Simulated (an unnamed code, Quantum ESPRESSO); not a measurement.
# Charging Pt(111), 4 layers, one monolayer of Li on fcc sites, part 5 of 6

Aim: potential against charge for Pt(111), 4 layers, one monolayer of Li on fcc sites facing a metal electrode, and the capacitance that follows.

Quantum ESPRESSO 7.5; plane-wave DFT, PBE, GBRV ultrasoft pseudopotentials; geometry by the unnamed code with PAW datasets.

So far. Step 10 (SCF with pw.x: charge 0.0399 e): The electrode's potential over the Fermi level goes from 6.059 to 8.719 eV, the far face's from 5.707 to 5.704 eV. Step 10 (SCF with pw.x: charge 0.0399 e): Gauss's law asks for a slope of 180.95 q/A = 1.085 eV/Å in the gap; the run gives 1.084.

## Step 12: Ground state: constant Fermi level -4.5 eV

GC-SCF turns the question round: the Fermi level is set (gcscf_mu, against the electrode) and the charge is found.

mu0.in reads:

```
&control
  prefix = 'mu0'
  outdir = './out'
  pseudo_dir = './pseudo'
  calculation = 'scf'
  tprnfor = .true.
/
&system
  ibrav = 0
  nat = 5
  ntyp = 2
  ecutwfc = 40
  ecutrho = 200
  occupations = 'smearing'
  smearing = 'mv'
  degauss = 0.02
  assume_isolated = 'esm'
  esm_bc = 'bc3'
  lgcscf = .true.
  gcscf_mu = -4.5
  gcscf_conv_thr = 0.001
/
&electrons
  conv_thr = 1e-09
  mixing_beta = 0.2
  electron_maxstep = 160
  mixing_mode = 'TF'
  diagonalization = 'rmm-davidson'
  diago_rmm_conv = .false.
  diago_full_acc = .true.
/
ATOMIC_SPECIES
  Pt  195.0840  pt_pbe_v1.4.uspp.F.UPF
  Li  6.9400  li_pbe_v1.4.uspp.F.UPF
CELL_PARAMETERS angstrom
  2.77185858225975 0.00000000002887 0.00000000000000
  1.38592929110487 2.40049994794929 0.00000000000000
  0.00000000000000 0.00000000000000 24.78963916570000
ATOMIC_POSITIONS crystal
  Pt  -0.000000000000 -0.000000000000 -0.142660902387
  Pt  0.333333333333 0.333333333333 -0.051364169887
  Pt  0.666666666667 0.666666666667 0.042736471818
  Pt  -0.000000000000 -0.000000000000 0.140039604566
  Li  0.333333333333 0.333333333333 0.219321961763
K_POINTS automatic
  12 12 1 0 0 0
```

Launch:

```
$ OMP_NUM_THREADS=1 mpirun -n 4 pw.x -nk 4 -in mu0.in > mu0.out
```

Output:

```text
[banner, memory and clock lines left out]
Program PWSCF v.7.5 starts

          URL

     Message from routine iosys:
     eigenvalues have to be converged: diago_rmm_conv=.TRUE.
     Message from routine setup:
     using ibrav=0 with symmetry is DISCOURAGED, use correct ibrav instead

     G-vector sticks info

     bravais-lattice index     =            0
     lattice parameter (alat)  =       5.2381  a.u.
     unit-cell volume          =    1113.1138 (a.u.)^3
     number of atoms/cell      =            5
     number of atomic types    =            2
     number of electrons       =        67.00
     number of Kohn-Sham states=           41
     kinetic-energy cutoff     =      40.0000  Ry
     charge density cutoff     =     200.0000  Ry
     scf convergence threshold =      1.0E-09
     mixing beta               =       0.2000
     number of iterations used =            8  TF        mixing
     Exchange-correlation=  SLA  PW   PBX  PBC
                           (   1   4   3   4   0   0   0)

     Effective Screening Medium Method
     Boundary Conditions: Vacuum-Slab-Metal
     total charge in unit cell        =   0.0000
     grid points for fit at edges     =        4

     >>>>> Grand-Canonical SCF is activated <<<<<
     Initial Total Charge  =     0.000000 e
     Target Fermi Energy   =    -4.500000 eV
     Thr. of Fermi Energy  =     0.001000 eV
     Wave-shift of Kerker  =     0.400000 bohr^-1
     Wave-shift of Hartree =     1.500000 bohr^-1
     Mixing Rate of Fermi  =     0.050000

     celldm(1)=   5.238054  celldm(2)=   0.000000  celldm(3)=   0.000000
     celldm(4)=   0.000000  celldm(5)=   0.000000  celldm(6)=   0.000000

     crystal axes: (cart. coord. in units of alat)
               a(1) = (   1.000000   0.000000   0.000000 )
               a(2) = (   0.500000   0.866025   0.000000 )
               a(3) = (   0.000000   0.000000   8.943328 )

     reciprocal axes: (cart. coord. in units 2 pi/alat)
               b(1) = (  1.000000 -0.577350  0.000000 )
               b(2) = ( -0.000000  1.154701  0.000000 )
               b(3) = (  0.000000  0.000000  0.111815 )

     PseudoPot. # 1 for Pt read from file:
     ./pseudo/pt_pbe_v1.4.uspp.F.UPF
     Pseudo is Ultrasoft + core correction, Zval = 16.0
     Generated by new atomic code, or converted to UPF format
     Using radial grid of  985 points,  6 beta functions with:
                l(1) =   0
                l(2) =   0
                l(3) =   1
                l(4) =   1
                l(5) =   2
                l(6) =   2
     Q(r) pseudized with  8 coefficients,  rinner =    1.300   1.300   1.300
                                                       1.300   1.300

     PseudoPot. # 2 for Li read from file:
     ./pseudo/li_pbe_v1.4.uspp.F.UPF
     Pseudo is Ultrasoft, Zval =  3.0
[...]
cart. coord. in units 2pi/alat
        k(    1) = (   0.0000000   0.0000000   0.0000000), wk =   0.0138889
        k(    2) = (  -0.0000000   0.0962250   0.0000000), wk =   0.0833333
        k(    3) = (  -0.0000000   0.1924501   0.0000000), wk =   0.0833333
        k(    4) = (  -0.0000000   0.2886751   0.0000000), wk =   0.0833333
        k(    5) = (  -0.0000000   0.3849002   0.0000000), wk =   0.0833333
        k(    6) = (  -0.0000000   0.4811252   0.0000000), wk =   0.0833333
        k(    7) = (   0.0000000  -0.5773503   0.0000000), wk =   0.0416667
        k(    8) = (   0.0833333   0.1443376   0.0000000), wk =   0.0833333
        k(    9) = (   0.0833333   0.2405626   0.0000000), wk =   0.1666667
        k(   10) = (   0.0833333   0.3367877   0.0000000), wk =   0.1666667
        k(   11) = (   0.0833333   0.4330127   0.0000000), wk =   0.1666667
        k(   12) = (   0.0833333  -0.6254628   0.0000000), wk =   0.1666667
        k(   13) = (   0.1666667   0.2886751   0.0000000), wk =   0.0833333
        k(   14) = (   0.1666667   0.3849002   0.0000000), wk =   0.1666667
        k(   15) = (   0.1666667  -0.6735753   0.0000000), wk =   0.1666667
        k(   16) = (   0.1666667  -0.5773503   0.0000000), wk =   0.0833333
        k(   17) = (   0.2500000  -0.7216878   0.0000000), wk =   0.0833333
        k(   18) = (   0.2500000  -0.6254628   0.0000000), wk =   0.1666667
        k(   19) = (   0.3333333  -0.5773503   0.0000000), wk =   0.0277778

     Dense  grid:    53161 G-vectors     FFT dimensions: (  24,  24, 216)

     Smooth grid:    38061 G-vectors     FFT dimensions: (  24,  24, 192)

     Initial potential from superposition of free atoms

     starting charge      64.5492, renormalised to      67.0000

     negative rho (up, down):  7.484E-01 0.000E+00
     Starting wfcs are   53 randomized atomic wfcs

     Self-consistent Calculation

     iteration #  1     ecut=    40.00 Ry     beta= 0.20
     Davidson diagonalization with overlap
     c_bands:  1 eigenvalues not converged
     ethr =  1.00E-05,  avg # of iterations =142.5

     negative rho (up, down):  7.435E-01 0.000E+00

     total energy              =    -639.64657813 Ry
     estimated scf accuracy    <      37.95352436 Ry

     total charge of GC-SCF    =       0.06545437 e
     the Fermi energy          =      20.59989412 eV
                        (error :      25.09989412 eV)

     iteration #  2     ecut=    40.00 Ry     beta= 0.20
     Davidson diagonalization with overlap
     c_bands:  1 eigenvalues not converged
     c_bands:  1 eigenvalues not converged
     c_bands:  1 eigenvalues not converged
     c_bands:  2 eigenvalues not converged
     ethr =  1.00E-05,  avg # of iterations =172.3

     negative rho (up, down):  7.460E-01 0.000E+00

     total energy              =    -756.93981194 Ry
     estimated scf accuracy    <      31.94290638 Ry

     total charge of GC-SCF    =      -0.06085655 e
     the Fermi energy          =    -107.58755752 eV
                        (error :     103.08755752 eV)

     iteration #  3     ecut=    40.00 Ry     beta= 0.20
     RMM-DIIS diagonalization

 %%%%%%%%%%%%%%%%%%%%%%%%%%%%%%%%%%%%%%%%%%%%%%%%%%%%%%%%%%%%%%%%%%%%%%%%%%%%%%
     Error in routine c_bands (1):
     too many bands are not converged
 %%%%%%%%%%%%%%%%%%%%%%%%%%%%%%%%%%%%%%%%%%%%%%%%%%%%%%%%%%%%%%%%%%%%%%%%%%%%%%

     stopping ...
[the rest left out]
```

The program stopped the run after its cycles had begun.

The message: “c_bands (1): too many bands are not converged”. The eigensolver gave up; a looser start, smaller mixing or the cg solver usually get past it.

## Step 13: SCF with pw.x: constant Fermi level -3.0 eV

mu1.in is the input of step 12 with these lines changed:

```diff
@@ -1,3 +1,3 @@
 &control
-  prefix = 'mu0'
+  prefix = 'mu1'
   outdir = './out'
@@ -19,3 +19,3 @@
   lgcscf = .true.
-  gcscf_mu = -4.5
+  gcscf_mu = -3.0
   gcscf_conv_thr = 0.001
```

Launch:

```
$ OMP_NUM_THREADS=1 mpirun -n 4 pw.x -nk 4 -in mu1.in > mu1.out
```

Output:

```text
[banner, memory and clock lines left out]
Program PWSCF v.7.5 starts

          URL

     Message from routine iosys:
     eigenvalues have to be converged: diago_rmm_conv=.TRUE.
     Message from routine setup:
     using ibrav=0 with symmetry is DISCOURAGED, use correct ibrav instead

     G-vector sticks info

     bravais-lattice index     =            0
     lattice parameter (alat)  =       5.2381  a.u.
     unit-cell volume          =    1113.1138 (a.u.)^3
     number of atoms/cell      =            5
     number of atomic types    =            2
     number of electrons       =        67.00
     number of Kohn-Sham states=           41
     kinetic-energy cutoff     =      40.0000  Ry
     charge density cutoff     =     200.0000  Ry
     scf convergence threshold =      1.0E-09
     mixing beta               =       0.2000
     number of iterations used =            8  TF        mixing
     Exchange-correlation=  SLA  PW   PBX  PBC
                           (   1   4   3   4   0   0   0)

     Effective Screening Medium Method
     Boundary Conditions: Vacuum-Slab-Metal
     total charge in unit cell        =   0.0000
     grid points for fit at edges     =        4

     >>>>> Grand-Canonical SCF is activated <<<<<
     Initial Total Charge  =     0.000000 e
     Target Fermi Energy   =    -3.000000 eV
     Thr. of Fermi Energy  =     0.001000 eV
     Wave-shift of Kerker  =     0.400000 bohr^-1
     Wave-shift of Hartree =     1.500000 bohr^-1
     Mixing Rate of Fermi  =     0.050000

     celldm(1)=   5.238054  celldm(2)=   0.000000  celldm(3)=   0.000000
     celldm(4)=   0.000000  celldm(5)=   0.000000  celldm(6)=   0.000000

     crystal axes: (cart. coord. in units of alat)
               a(1) = (   1.000000   0.000000   0.000000 )
               a(2) = (   0.500000   0.866025   0.000000 )
               a(3) = (   0.000000   0.000000   8.943328 )

     reciprocal axes: (cart. coord. in units 2 pi/alat)
               b(1) = (  1.000000 -0.577350  0.000000 )
               b(2) = ( -0.000000  1.154701  0.000000 )
               b(3) = (  0.000000  0.000000  0.111815 )

     PseudoPot. # 1 for Pt read from file:
     ./pseudo/pt_pbe_v1.4.uspp.F.UPF
     Pseudo is Ultrasoft + core correction, Zval = 16.0
     Generated by new atomic code, or converted to UPF format
     Using radial grid of  985 points,  6 beta functions with:
                l(1) =   0
                l(2) =   0
                l(3) =   1
                l(4) =   1
                l(5) =   2
                l(6) =   2
     Q(r) pseudized with  8 coefficients,  rinner =    1.300   1.300   1.300
                                                       1.300   1.300

     PseudoPot. # 2 for Li read from file:
     ./pseudo/li_pbe_v1.4.uspp.F.UPF
     Pseudo is Ultrasoft, Zval =  3.0
[...]
5        Li     tau(   5) = (   0.5000000   0.2886751   1.9614681  )

     number of k points=    19  Marzari-Vanderbilt smearing, width (Ry)=  0.0200
                       cart. coord. in units 2pi/alat
        k(    1) = (   0.0000000   0.0000000   0.0000000), wk =   0.0138889
        k(    2) = (  -0.0000000   0.0962250   0.0000000), wk =   0.0833333
        k(    3) = (  -0.0000000   0.1924501   0.0000000), wk =   0.0833333
        k(    4) = (  -0.0000000   0.2886751   0.0000000), wk =   0.0833333
        k(    5) = (  -0.0000000   0.3849002   0.0000000), wk =   0.0833333
        k(    6) = (  -0.0000000   0.4811252   0.0000000), wk =   0.0833333
        k(    7) = (   0.0000000  -0.5773503   0.0000000), wk =   0.0416667
        k(    8) = (   0.0833333   0.1443376   0.0000000), wk =   0.0833333
        k(    9) = (   0.0833333   0.2405626   0.0000000), wk =   0.1666667
        k(   10) = (   0.0833333   0.3367877   0.0000000), wk =   0.1666667
        k(   11) = (   0.0833333   0.4330127   0.0000000), wk =   0.1666667
        k(   12) = (   0.0833333  -0.6254628   0.0000000), wk =   0.1666667
        k(   13) = (   0.1666667   0.2886751   0.0000000), wk =   0.0833333
        k(   14) = (   0.1666667   0.3849002   0.0000000), wk =   0.1666667
        k(   15) = (   0.1666667  -0.6735753   0.0000000), wk =   0.1666667
        k(   16) = (   0.1666667  -0.5773503   0.0000000), wk =   0.0833333
        k(   17) = (   0.2500000  -0.7216878   0.0000000), wk =   0.0833333
        k(   18) = (   0.2500000  -0.6254628   0.0000000), wk =   0.1666667
        k(   19) = (   0.3333333  -0.5773503   0.0000000), wk =   0.0277778

     Dense  grid:    53161 G-vectors     FFT dimensions: (  24,  24, 216)

     Smooth grid:    38061 G-vectors     FFT dimensions: (  24,  24, 192)

     Initial potential from superposition of free atoms

     starting charge      64.5492, renormalised to      67.0000

     negative rho (up, down):  7.484E-01 0.000E+00
     Starting wfcs are   53 randomized atomic wfcs

     Self-consistent Calculation

     iteration #  1     ecut=    40.00 Ry     beta= 0.20
     Davidson diagonalization with overlap
     c_bands:  1 eigenvalues not converged
     ethr =  1.00E-05,  avg # of iterations =142.5

     negative rho (up, down):  7.438E-01 0.000E+00

     total energy              =    -640.01304589 Ry
     estimated scf accuracy    <      38.00771870 Ry

     total charge of GC-SCF    =       0.06301762 e
     the Fermi energy          =      20.67489412 eV
                        (error :      23.67489412 eV)

     iteration #  2     ecut=    40.00 Ry     beta= 0.20
     Davidson diagonalization with overlap
     c_bands:  1 eigenvalues not converged
     c_bands:  1 eigenvalues not converged
     c_bands:  1 eigenvalues not converged
     ethr =  1.00E-05,  avg # of iterations =173.0

     negative rho (up, down):  7.463E-01 0.000E+00

     total energy              =    -757.05481482 Ry
     estimated scf accuracy    <      32.03310013 Ry

     total charge of GC-SCF    =      -0.06404679 e
     the Fermi energy          =    -107.15969716 eV
                        (error :     104.15969716 eV)

     iteration #  3     ecut=    40.00 Ry     beta= 0.20
     RMM-DIIS diagonalization
[MPI's abort notice left out]

"abort". This may have caused other processes in the application to be
terminated by signals sent by prterun (as reported here).
```

The run ended with an error.

(Continued in part 6 of 6.)

[Logs are printed without paths, hosts, clocks, repeated set-up lines and the standing remarks that a program may print on its own settings, such as how far it seeks lower states.]

[Hosts, paths, dates, database ids (printed as entryN), source tags and the programs' standing remarks are cut or masked in the printed files.]

[Maps of the electrostatic potential energy from the unnamed code leave out the sawtooth potential of an applied field or a dipole correction, so their vacuum need not be flat; planar profiles and work functions include it.]
